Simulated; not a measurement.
# I on Ag(100): change of the work function

Wanted: Δφ(θ) for I/Ag(100), starting from the hollow site.

Calculated with an electronic-structure code; plane-wave DFT, PBE, built-in PAW.

**1. The starting structure**

The cell holds 4 atoms: 4 Ag. Its edges and angles: a = 2.892 Å, b = 2.892 Å, c = 24.135 Å, α = 90.0°, β = 90.0°, γ = 90.0°. Vacuum lies along c.

**2. The clean slab**

The bare slab comes first, as the zero from which every change is counted. The two lowest layers are held at bulk places and the upper ones relax. The dipole correction removes the false field that a one-sided slab makes across the periodic vacuum, so each face gets a flat vacuum level of its own.

The input, input.yaml:

```yaml
crystal:
  lattice:
    - [2.8920667351, 0.0, 0.0]
    - [0.0, 2.8920667351, 0.0]
    - [0.0, 0.0, 24.135]
  atoms:
    - { symbol: Ag, position: [0.5, 0.5, 0.3729024239] }
    - { symbol: Ag, position: [0.0, 0.0, 0.4576341413] }
    - { symbol: Ag, position: [0.5, 0.5, 0.5423658587] }
    - { symbol: Ag, position: [0.0, 0.0, 0.6270975761] }
kpoints:
  mp_grid: { grid: [12, 12, 1] }
hamiltonian:
  xc: pbe
scf:
  occupations: { method: fermi_dirac, width: 0.1 }
  convergence: { dr2_threshold: 1.0e-08 }
efield:
  axis: 3
  dipole_correction: true
  ramp_position: 0.97
  ramp_width: 0.06
relax:
  f_tol: 0.02
  max_steps: 60
  constraints: [{ sites: [0, 1] }]
output:
  write_potential: true
  write_density: true
  volumetric_format: npy
```

Run with:

```sh
$ dft run input.yaml --threads 4 --pin off --max-ram 6144MiB --backend cpu --events-out ev --progress --plain --runs-dir out
```

Numbers of over 12 decimals in the logs are rounded to 6 here.

What it wrote:

```text
Engine: dft, aarch64-unknown-linux-gnu
Pseudopotentials: kind: paw
Pseudopotential: Ag, paw, valence charge 19, recommended cutoff 420 eV (normal), Ag.paw
Functional definition: PBE
  parameter kappa = 0.804
  parameter beta = 0.066725
  exchange = pbe_x(kappa = kappa, mu = beta*pi^2/3)
  correlation = pbe_c(beta = beta)
Crystal: 4 atoms, lattice volume = 201.866 Å³
Basis set: ecut = 420 eV, 3917 PW (Γ), exchange–correlation on 40×40×324 points (8 copies of the dense FFT grid, shifted against one another)
Bands: 46, of which v1, the nominal top of the filled ones, is band 38 counted from 1 (37 counted from 0)
Symmetry: 8 space group operations
k-points: 28 of 144
Non-local potential: Ag, projectors of the file, l = 0: 3, l = 1: 2, l = 2: 2, l = 3: 1
PAW form: soft (Blöchl's): semilocal exchange-correlation on the pseudo side does not see the compensation charge
PAW one-centre angular grid: Ag, 590 points (default); XC on 64 Gauss nodes
Initial density: superposition of atomic densities (neutral atoms: chi_scale 0, normalization atom), corrected by the library's trained network
Initial wavefunctions: pseudopotential atomic-orbital guess
Functional: x = pbe(κ = 0.804, μ = 0.219515), c = pbe(β = 0.066725)
SCF iter   1: F=—  HF=-30361.340084 eV  |F-HF|=—  |Δ(HF+E_count)|=         —  Δρ=9.03e-4  dr2=2.92e-3  ethr=1.77e-3  p=0.000 e·Å  D=3.51e-13 V/Å  ΔV_dip=-0.00 eV  dr2_dipole=4.42e-9  V_vac-E_F(+/−)=4.19/4.19 eV  ⟨swp⟩=7.9  Hψ=5507  notcnv=0  defer=6
efield: sawtooth ramp at fractional position 0.9700 (set: `efield.ramp_position`, or a place that a band, a saddle search or an elastic batch's reference lends), width 0.0600; the density the first Hamiltonian is built on has a dipole p = 0.000 e·Å; the dipole correction subtracts the counter field D = 3.51e-13 V/Å, which shifts the + side's vacuum level by -0.00 eV against the − side's; the planar-averaged density in the ramp window peaks in size at 4.8e-6 e/Å³
preconditioner: auto → LDOS  [metal: Δε(μ)=0.119 eV  Ē_g=9.007 eV  σ=0.100 eV  W_gap=0.28  n_scr=44 (ndim 8)  ℏωp=17.3 eV  f_vac=0.610  D(μ)=1.07/eV (n_scr^D=6)  β→1.0]
SCF iter   2: F=—  HF=-30361.345094 eV  |F-HF|=—  |Δ(HF+E_count)|=   5.01e-3  Δρ=8.96e-4  dr2=1.74e-3  ethr=3.84e-6  p=-0.000 e·Å  D=-7.64e-6 V/Å  ΔV_dip=0.00 eV  dr2_dipole=1.71e-9  V_vac-E_F(+/−)=4.23/4.23 eV  ⟨swp⟩=3.0  Hψ=3082  notcnv=0  defer=35
SCF iter   3: F=—  HF=-30361.344736 eV  |F-HF|=—  |Δ(HF+E_count)|=   3.58e-4  Δρ=3.66e-4  dr2=2.21e-4  ethr=2.29e-6  p=-0.000 e·Å  D=-3.20e-6 V/Å  ΔV_dip=0.00 eV  dr2_dipole=1.41e-9  V_vac-E_F(+/−)=4.23/4.23 eV  ⟨swp⟩=2.1  Hψ=2096  notcnv=0  defer=35
SCF iter   4: F=—  HF=-30361.344705 eV  |F-HF|=—  |Δ(HF+E_count)|=   3.13e-5  Δρ=5.37e-5  dr2=7.54e-6  ethr=2.91e-7  p=-0.000 e·Å  D=-1.94e-6 V/Å  ΔV_dip=0.00 eV  dr2_dipole=2.65e-10  V_vac-E_F(+/−)=4.23/4.23 eV  ⟨swp⟩=2.1  Hψ=1960  notcnv=0  defer=35
SCF iter   5: F=—  HF=-30361.344706 eV  |F-HF|=—  |Δ(HF+E_count)|=   1.32e-6  Δρ=2.23e-5  dr2=1.20e-6  ethr=9.91e-9  p=-0.000 e·Å  D=-8.42e-7 V/Å  ΔV_dip=0.00 eV  dr2_dipole=2.95e-11  V_vac-E_F(+/−)=4.23/4.23 eV  ⟨swp⟩=2.3  Hψ=2132  notcnv=0  defer=35
SCF iter   6: F=—  HF=-30361.344706 eV  |F-HF|=—  |Δ(HF+E_count)|=   1.67e-7  Δρ=7.88e-6  dr2=1.50e-7  ethr=1.58e-9  p=-0.000 e·Å  D=-3.01e-7 V/Å  ΔV_dip=0.00 eV  dr2_dipole=9.75e-13  V_vac-E_F(+/−)=4.23/4.23 eV  ⟨swp⟩=2.0  Hψ=1850  notcnv=0  defer=35
SCF iter   7: F=-30361.344706 eV  HF=-30361.344706 eV  |F-HF|=1.88e-8  |Δ(HF+E_count)|=   2.77e-8  Δρ=2.32e-6  dr2=9.52e-9  ethr=1.32e-11  p=-0.000 e·Å  D=-1.49e-7 V/Å  ΔV_dip=0.00 eV  dr2_dipole=7.94e-14  V_vac-E_F(+/−)=4.23/4.23 eV  ⟨swp⟩=7.3  Hψ=8702  notcnv=0
SCF 1 converged in 7 iterations: F = -30361.344706 eV  dr2 = 9.52e-9
  greatest PAW one-centre occupation: 1.000 electrons in one spin orbital (limit 2), on the Ag atom at site 1 (counted from 0), in its partial waves of l = 0
relax step   1: F+E_penalty+E_count = -30361.34470629 eV  Δ(F+E_penalty+E_count) = +0.000e0 eV  max|allowed force component| = 1.102e-1 eV/Å  Δτ_max = 0.0000 Å  (7 SCF iters, accepted)
Initial density: handed on by an earlier stage of this run
Initial wavefunctions: those handed on with the density
iter 1 solved again at ethr=3.44e-5 eV; its pass at ethr=3.10e-3 eV (dr2=2.61e-2 eV) is discarded
SCF iter   1: F=—  HF=-30361.358107 eV  |F-HF|=—  |Δ(HF+E_count)|=         —  Δρ=3.49e-3  dr2=2.40e-2  ethr=3.44e-5  p=0.000 e·Å  D=1.08e-7 V/Å  ΔV_dip=-0.00 eV  dr2_dipole=3.97e-5  V_vac-E_F(+/−)=4.24/4.24 eV  ⟨swp⟩=2.0  Hψ=5169  notcnv=0  defer=46
efield: sawtooth ramp at fractional position 0.9700 (set: `efield.ramp_position`, or a place that a band, a saddle search or an elastic batch's reference lends), width 0.0600; the density the first Hamiltonian is built on has a dipole p = 0.000 e·Å; the dipole correction subtracts the counter field D = 1.08e-7 V/Å, which shifts the + side's vacuum level by -0.00 eV against the − side's; the planar-averaged density in the ramp window peaks in size at 6.4e-7 e/Å³
preconditioner: auto → LDOS  [metal: Δε(μ)=0.119 eV  Ē_g=8.924 eV  σ=0.100 eV  W_gap=0.29  n_scr=44 (ndim 8)  ℏωp=17.3 eV  f_vac=0.604  D(μ)=1.17/eV (n_scr^D=6)  β→1.0]
SCF iter   2: F=—  HF=-30361.356351 eV  |F-HF|=—  |Δ(HF+E_count)|=   1.76e-3  Δρ=2.86e-3  dr2=3.09e-2  ethr=3.16e-5  p=0.002 e·Å  D=1.76e-3 V/Å  ΔV_dip=-0.04 eV  dr2_dipole=4.06e-3  V_vac-E_F(+/−)=4.19/4.23 eV  ⟨swp⟩=2.0  Hψ=2336  notcnv=0  defer=46
SCF iter   3: F=—  HF=-30361.350077 eV  |F-HF|=—  |Δ(HF+E_count)|=   6.27e-3  Δρ=5.21e-4  dr2=9.87e-4  ethr=3.16e-5  p=-0.000 e·Å  D=-2.51e-4 V/Å  ΔV_dip=0.01 eV  dr2_dipole=1.99e-4  V_vac-E_F(+/−)=4.24/4.24 eV  ⟨swp⟩=2.0  Hψ=1949  notcnv=0  defer=46
SCF iter   4: F=—  HF=-30361.350180 eV  |F-HF|=—  |Δ(HF+E_count)|=   1.03e-4  Δρ=6.32e-4  dr2=7.38e-4  ethr=1.30e-6  p=-0.000 e·Å  D=-2.97e-4 V/Å  ΔV_dip=0.01 eV  dr2_dipole=1.09e-7  V_vac-E_F(+/−)=4.24/4.24 eV  ⟨swp⟩=2.0  Hψ=2295  notcnv=0  defer=46
SCF iter   5: F=—  HF=-30361.349984 eV  |F-HF|=—  |Δ(HF+E_count)|=   1.96e-4  Δρ=3.60e-5  dr2=2.36e-6  ethr=9.71e-7  p=-0.001 e·Å  D=-5.46e-4 V/Å  ΔV_dip=0.01 eV  dr2_dipole=3.00e-7  V_vac-E_F(+/−)=4.25/4.24 eV  ⟨swp⟩=2.0  Hψ=2232  notcnv=0  defer=46
SCF iter   6: F=—  HF=-30361.350015 eV  |F-HF|=—  |Δ(HF+E_count)|=   3.12e-5  Δρ=1.31e-5  dr2=3.16e-7  ethr=3.10e-9  p=-0.001 e·Å  D=-5.70e-4 V/Å  ΔV_dip=0.01 eV  dr2_dipole=1.51e-8  V_vac-E_F(+/−)=4.25/4.24 eV  ⟨swp⟩=3.0  Hψ=2327  notcnv=0  defer=49
SCF iter   7: F=—  HF=-30361.350015 eV  |F-HF|=—  |Δ(HF+E_count)|=   3.22e-7  Δρ=3.74e-6  dr2=3.71e-8  ethr=4.16e-10  p=-0.001 e·Å  D=-5.79e-4 V/Å  ΔV_dip=0.01 eV  dr2_dipole=1.29e-9  V_vac-E_F(+/−)=4.25/4.24 eV  ⟨swp⟩=2.0  Hψ=1866  notcnv=0  defer=51
SCF iter   8: F=-30361.350015 eV  HF=-30361.350015 eV  |F-HF|=1.01e-8  |Δ(HF+E_count)|=   2.02e-8  Δρ=1.51e-6  dr2=4.03e-9  ethr=1.32e-11  p=-0.001 e·Å  D=-5.85e-4 V/Å  ΔV_dip=0.01 eV  dr2_dipole=9.85e-11  V_vac-E_F(+/−)=4.25/4.24 eV  ⟨swp⟩=8.9  Hψ=8001  notcnv=0
SCF 2 converged in 8 iterations: F = -30361.350015 eV  dr2 = 4.03e-9
relax step   2: F+E_penalty+E_count = -30361.35001537 eV  Δ(F+E_penalty+E_count) = -5.309e-3 eV  max|allowed force component| = 8.596e-2 eV/Å  Δτ_max = 0.1538 Å  (8 SCF iters, accepted)
SCF iter   1: F=—  HF=-30361.354406 eV  |F-HF|=—  |Δ(HF+E_count)|=         —  Δρ=1.45e-3  dr2=4.45e-3  ethr=5.34e-5  p=-0.001 e·Å  D=-5.85e-4 V/Å  ΔV_dip=0.01 eV  dr2_dipole=5.19e-5  V_vac-E_F(+/−)=4.25/4.23 eV  ⟨swp⟩=4.6  Hψ=3474  notcnv=0  defer=50
efield: sawtooth ramp at fractional position 0.9700 (set: `efield.ramp_position`, or a place that a band, a saddle search or an elastic batch's reference lends), width 0.0600; the density the first Hamiltonian is built on has a dipole p = -0.001 e·Å; the dipole correction subtracts the counter field D = -5.85e-4 V/Å, which shifts the + side's vacuum level by +0.01 eV against the − side's; the planar-averaged density in the ramp window peaks in size at 4.0e-7 e/Å³
preconditioner: auto → LDOS  [metal: Δε(μ)=0.130 eV  Ē_g=8.950 eV  σ=0.100 eV  W_gap=0.31  n_scr=44 (ndim 8)  ℏωp=17.3 eV  f_vac=0.606  D(μ)=1.11/eV (n_scr^D=6)  β→1.0]
SCF iter   2: F=—  HF=-30361.354271 eV  |F-HF|=—  |Δ(HF+E_count)|=   1.36e-4  Δρ=1.33e-3  dr2=5.72e-3  ethr=5.85e-6  p=-0.002 e·Å  D=-1.43e-3 V/Å  ΔV_dip=0.03 eV  dr2_dipole=3.82e-4  V_vac-E_F(+/−)=4.27/4.24 eV  ⟨swp⟩=2.3  Hψ=2617  notcnv=0  defer=50
SCF iter   3: F=—  HF=-30361.353009 eV  |F-HF|=—  |Δ(HF+E_count)|=   1.26e-3  Δρ=2.74e-4  dr2=1.68e-4  ethr=5.85e-6  p=-0.001 e·Å  D=-4.82e-4 V/Å  ΔV_dip=0.01 eV  dr2_dipole=1.17e-5  V_vac-E_F(+/−)=4.25/4.23 eV  ⟨swp⟩=2.0  Hψ=2030  notcnv=0  defer=50
SCF iter   4: F=—  HF=-30361.353011 eV  |F-HF|=—  |Δ(HF+E_count)|=   2.09e-6  Δρ=2.42e-4  dr2=1.03e-4  ethr=2.21e-7  p=-0.001 e·Å  D=-5.04e-4 V/Å  ΔV_dip=0.01 eV  dr2_dipole=3.87e-8  V_vac-E_F(+/−)=4.25/4.23 eV  ⟨swp⟩=2.6  Hψ=2285  notcnv=0  defer=50
SCF iter   5: F=—  HF=-30361.352993 eV  |F-HF|=—  |Δ(HF+E_count)|=   1.79e-5  Δρ=8.74e-5  dr2=1.41e-5  ethr=1.35e-7  p=-0.001 e·Å  D=-4.56e-4 V/Å  ΔV_dip=0.01 eV  dr2_dipole=8.83e-9  V_vac-E_F(+/−)=4.24/4.23 eV  ⟨swp⟩=2.0  Hψ=1676  notcnv=0  defer=50
SCF iter   6: F=—  HF=-30361.352988 eV  |F-HF|=—  |Δ(HF+E_count)|=   5.59e-6  Δρ=2.29e-5  dr2=1.01e-6  ethr=1.86e-8  p=-0.000 e·Å  D=-4.19e-4 V/Å  ΔV_dip=0.01 eV  dr2_dipole=2.20e-8  V_vac-E_F(+/−)=4.24/4.23 eV  ⟨swp⟩=2.0  Hψ=2122  notcnv=0  defer=50
SCF iter   7: F=—  HF=-30361.352989 eV  |F-HF|=—  |Δ(HF+E_count)|=   1.48e-6  Δρ=4.61e-6  dr2=5.42e-8  ethr=1.33e-9  p=-0.000 e·Å  D=-4.08e-4 V/Å  ΔV_dip=0.01 eV  dr2_dipole=6.93e-9  V_vac-E_F(+/−)=4.24/4.23 eV  ⟨swp⟩=2.0  Hψ=2043  notcnv=0  defer=50
SCF iter   8: F=-30361.352989 eV  HF=-30361.352989 eV  |F-HF|=2.58e-10  |Δ(HF+E_count)|=   3.67e-9  Δρ=1.27e-6  dr2=3.97e-9  ethr=1.32e-11  p=-0.000 e·Å  D=-4.02e-4 V/Å  ΔV_dip=0.01 eV  dr2_dipole=2.66e-10  V_vac-E_F(+/−)=4.24/4.23 eV  ⟨swp⟩=9.1  Hψ=8162  notcnv=0
SCF 3 converged in 8 iterations: F = -30361.352989 eV  dr2 = 3.97e-9
relax step   3: F+E_penalty+E_count = -30361.35298904 eV  Δ(F+E_penalty+E_count) = -2.974e-3 eV  max|allowed force component| = 6.064e-3 eV/Å  Δτ_max = 0.0609 Å  (8 SCF iters, accepted)
NSCF: frozen V_eff on 28 k-points
the band table was solved once a step of the walk had ended and its energy, with any forces and stress, was formed, with the checks that follow a solve (6824 applications of the Hamiltonian). They found nothing against the state; the energy, forces and stress were not computed again (output.eigenvalues in the input reference)
WARN: The output density's exchange-correlation potential varies sharply where the density is thin. Do not read a vacuum level from v_tot or v_xc, or from such a field of the output density. On a cell that repeats whose density bears no net charge and no dipole along the vacuum's axis use v_es (v_loc + v_h of the components); under efield.dipole_correction with no amplitude use v_es + v_field, which holds any externa [...]
SCF converged after 8 iterations
Free energy (F): -30361.352989 eV
Harris-Foulkes:  -30361.352989 eV  (|F-HF|=2.58e-10)
Internal energy: -30361.314367 eV  (E = F + TS)
E sigma→0 (E₀):  -30361.333678 eV
Entropy (-TS):   -0.038622 eV (-9.655 meV/atom)
Fermi energy:    3.092469 eV
Dipole field:    D = -0.000380 V/Å  (p = -0.000424 e·Å, saw-weighted, corrected)
Work function:   Φ+ = 4.2431 eV   Φ− = 4.2339 eV
Levels:          The Fermi level and band energies are counted from a zero that moves with the ramp; work functions are not
--- Per-component energies (eV) ---
  E_band       = -2008.033156
  E_kinetic    = 2108.706538
  E_local      = -119496.474516  (includes V_loc(G=0)·N_el)
  E_nonlocal   = 321.284070
  E_hartree    = 58822.081442
  E_xc         = -737.592717
  E_vxc        = -936.881143  (∫ρ·V_xc dr)
  E_paw        = -15609.609590  (= ΣΔE_a)
  E_vpaw       = -1648.829283  (= ΣTr[D̂ρ^β])
  E_aug_tail   = 0.001303  (compensation charges beyond the density's cutoff)
  E_efield     = 0.000000  (sawtooth field / dipole correction)
  E_vefield    = 0.001127  (∫n·V_field dr)
  E_ewald      = 44230.289103
  E_smearing   = -0.038622  (= −TS)
  E_closure    = -0.000000  (closes the sum)
  Σ components = -30361.352989   (vs F -30361.352989, Δ=0.00e0)
--- Forces (eV/Å), atoms counted from 1 ---
  atom   1  Ag    -0.00000000     0.00000000    -0.09067591
  atom   2  Ag     0.00000000     0.00000000     0.08068789
  atom   3  Ag     0.00000000     0.00000000     0.00606442
  atom   4  Ag    -0.00000000     0.00000000     0.00391740
  max |Σ_I F_I| component: 6.20e-6 eV/Å
--- Band table (eV; the first three rows and the last of 28) ---
  k-point 0: bands = [... 34 lower, 0.0459, 0.1262, 0.1943, 0.1943, 0.4083, 2.8425, 4.3409, 7.1872, ... 4 higher]
  k-point 1: bands = [... 34 lower, -0.0926, -0.0274, 0.0815, 0.2166, 0.7221, 3.0451, 4.6143, 7.3181, ... 4 higher]
  k-point 2: bands = [... 34 lower, -0.1400, -0.1245, 0.0515, 0.2137, 1.2303, 3.5782, 5.3249, 7.6855, ... 4 higher]
  k-point 27: bands = [... 34 lower, 0.5700, 0.5876, 5.5749, 5.5749, 7.4400, 7.4400, 9.8432, 9.8432, ... 4 higher]
--- Relaxed structure (3 steps of the walk, 3 accepted, 0 SCFs on fresh bases) ---
  F+E_penalty+E_count = -30361.35298904 eV   max|allowed force component| = 6.064e-3 eV/Å
  atoms:
    - { symbol: Ag, position: [0.5, 0.5, 0.3729024239] }
    - { symbol: Ag, position: [0.0, 0.0, 0.4576341413] }
    - { symbol: Ag, position: [0.5, 0.5, 0.544976] }
    - { symbol: Ag, position: [0, 0.0, 0.630949] }
```

The job ended after 18 s (4 threads of Arm Neoverse V1, shared host; peak memory 0.57 GiB; 67 s of CPU time).

Step by step:

```
step  energy less that of the first step (eV)  largest force component (eV/Å)
   1                                   0.0000                          0.1102
   2                                  -0.0053                          0.0860
   3                                  -0.0083                          0.0061
```

Forces are held to the 8 operations that the run works with; a distortion that breaks them can't arise in this run.

The atoms that moved most (Å):

```
atom     dx     dy     dz  length
 Ag4  0.000  0.000  0.093   0.093
 Ag3  0.000  0.000  0.063   0.063
```

Final coordinates:

```xyz
4
Lattice="2.8921 0.0000 0.0000 0.0000 2.8921 0.0000 0.0000 0.0000 24.1350" Properties=species:S:1:pos:R:3
Ag    1.4460    1.4460    9.0000
Ag    0.0000    0.0000   11.0450
Ag    1.4460    1.4460   13.1530
Ag    0.0000    0.0000   15.2279
```

Numbers from this step:

| Quantity | Value |
| --- | --- |
| energy at zero smearing | -30361.3337 eV |
| work function, upper face | 4.243 eV |
| dipole along the normal | -4.24e-4 e·Å |

Running mean over 2.045 Å of the planar mean; the ramp of the sawtooth is left out. Electron's electrostatic potential energy less the Fermi level against z:

```
z (Å)  electron's electrostatic potential energy less the Fermi level (eV)
  3.0                                                                 4.23
  3.5                                                                 4.23
  4.0                                                                 4.23
  4.5                                                                 4.23
  5.0                                                                 4.23
  5.5                                                                 4.22
  6.0                                                                 4.18
  6.5                                                                 4.06
  7.0                                                                 3.63
  7.5                                                                 1.94
  8.0                                                                -1.25
  8.5                                                                -4.31
  9.0                                                                -5.66
  9.5                                                                -5.92
 10.0                                                                -5.98
 10.5                                                                -6.01
 11.0                                                                -5.98
 11.5                                                                -5.77
 12.0                                                                -5.59
 12.5                                                                -5.67
 13.0                                                                -5.89
 13.5                                                                -5.90
 14.0                                                                -5.79
 14.5                                                                -5.77
 15.0                                                                -5.75
 15.5                                                                -5.14
 16.0                                                                -2.77
 16.5                                                                0.614
 17.0                                                                 3.10
 17.5                                                                 3.94
 18.0                                                                 4.16
 18.5                                                                 4.22
 19.0                                                                 4.24
 19.5                                                                 4.24
 20.0                                                                 4.24
 20.5                                                                 4.24
 21.0                                                                 4.24
```

The relaxation took 3 steps and lowered the energy by 0.0083 eV; the largest force on the free atoms ends at 0.0061 eV/Å.

The work function of the upper face is 4.24 eV.

(Continued in part 2 of 3.)

[Logs are printed without paths, hosts, clocks, repeated set-up lines and the standing remarks that a program may print on its own settings, such as how far it seeks lower states.]

[Hosts, paths, dates, database ids (printed as entryN), source tags and the programs' standing remarks are cut or masked in the printed files.]

[Maps of the electrostatic potential energy from the program leave out the sawtooth potential of an applied field or a dipole correction, so their vacuum need not be flat; planar profiles and work functions include it.]
